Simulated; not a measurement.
## CsZnH3 (model cell, started as cubic perovskite with Zn in the octahedra), mode at q = (-0.5, -0.5, -0.5) of 1092.8i cm⁻¹, pattern of space group no. 69: energy from the parent against largest atomic shift, fitted and tested on a withheld row

System: CsZnH3 (model cell, started as cubic perovskite with Zn in the octahedra), mode at q = (-0.5, -0.5, -0.5) of 1092.8i cm⁻¹, pattern of space group no. 69, 2 Cs, 2 Zn and 6 H in the cell. Cell as run: a = 5.785, b = 5.785, c = 5.785 Å, angles 90.0, 60.0, 60.0°, 10 atoms. From the study “CsZnH3 (model cell, started as cubic perovskite with Zn in the octahedra): following an unstable mode”.

Method: DFT r2SCAN, scalar-relativistic, plane waves, PAW; PAW set soft_1. Settings shared by all rows: cutoff 500 eV. Of the 4 patterns followed to their end from this parent, this one ends 0.636 meV/atom above the lowest, P4/mbm. Another end point lies within 1 meV/atom; how such a difference moves with mesh and cutoff was not tested. Each path keeps the symmetry of its pattern, so a lower phase may lie along a pattern not tried. The q mesh stands for a supercell only 8.2 Å across, so branches between the solved wavevectors are rough. Spin-orbit coupling is left out, which can matter for the heavy elements here. A phonon run warned that its eigensolver left some bands unconverged in a pass. The starting cell was built on a prototype and not taken from a measurement, so the phase need not exist.

Results; the value marked ? is withheld:

| largest atomic shift (Å) | energy from the parent (meV/atom) |
| --- | --- |
| 0 | 0.00 |
| 0.04 | -1.12 |
| 0.08 | -4.36 |
| 0.14 | -12.49 |
| 0.22 | ? |
| 0.32 | -46.96 |
| 0.45 | -63.02 |
| 0.6 | -40.71 |

Fit the rows given and predict the energy from the parent at largest atomic shift = 0.22 Å.

**Law.** Measured from the parent, where it is zero, the energy is expanded in even powers of the amplitude, as for a mode whose two signs are alike. In symbols, E = c2 u² + c4 u⁴ + c6 u⁶, with energy from the parent in meV/atom.

**Fit.** Least squares on 6 rows gives c2 = -638.545, c4 = 1826.17 and c6 = -1018.57.

| largest atomic shift (Å) | computed | fit | computed − fit |
| --- | --- | --- | --- |
| 0.04 | -1.12 | -1.017 | -0.103 |
| 0.08 | -4.36 | -4.012 | -0.348 |
| 0.14 | -12.49 | -11.822 | -0.668 |
| 0.32 | -46.96 | -47.332 | 0.372 |
| 0.45 | -63.02 | -62.879 | -0.141 |
| 0.6 | -40.71 | -40.727 | 0.017 |

The quadratic term is negative, so the parent is unstable along this mode; the fit's minimum lies at u = 0.461 Å, 63 meV/atom down.

**Prediction.** At largest atomic shift = 0.22 Å the law predicts -26.743 meV/atom. The computed value is -27.28 meV/atom, 0.537 below the prediction (2.0 % of it). The row lies between fitted rows, so this is an interpolation. The miss is 1.5 times the rms residual of the fit, 0.350.

Measured cost of this study's runs, whether or not they are used above (r2SCAN, CsZnH3, cutoff 500 eV), all on 4 threads of Arm Neoverse V1, shared host:

| run | atoms | charge | k-mesh | q-mesh | runs | wall time |
| --- | --- | --- | --- | --- | --- | --- |
| SCF | 5 | 0 | 4×4×4 | – | 1 | 1.8 s |
| cell relaxation | 5 | 0 | 10×10×10 | – | 1 | 11 s |
| cell relaxation | 5 | 0 | 12×12×12 | – | 1 | 9.3 s |
| DFPT phonons | 5 | 0 | 12×12×12 | – | 1 | 4.1 min |
| DFPT phonons | 5 | 0 | 12×12×12 | 2×2×2 | 1 | 17 min |
| SCF | 10 | 0 | 10×6×6 | – | 9 | 6.6 to 17 s each |
| cell relaxation | 10 | 0 | 10×6×6 | – | 1 | 2.1 min |
| cell relaxation | 10 | 0 | 4×4×6 | – | 1 | 15 s |
| DFPT phonons | 10 | 0 | 4×4×6 | – | 1 | 7.1 min |
| SCF | 10 | 0 | 10×10×10 | – | 24 | 10 to 39 s each |
| SCF | 10 | -1 | 10×10×10 | – | 1 | 24 s |
| cell relaxation | 10 | 0 | 10×10×10 | – | 2 | 2.8 to 3.1 min each |
| cell relaxation | 10 | 0 | 6×6×6 | – | 2 | 14 to 16 s each |
| DFPT phonons | 10 | 0 | 6×6×6 | – | 2 | 16 to 19 min each |

[Hosts, paths, dates, database ids (printed as entryN), source tags and the programs' standing remarks are cut or masked in the printed files.]
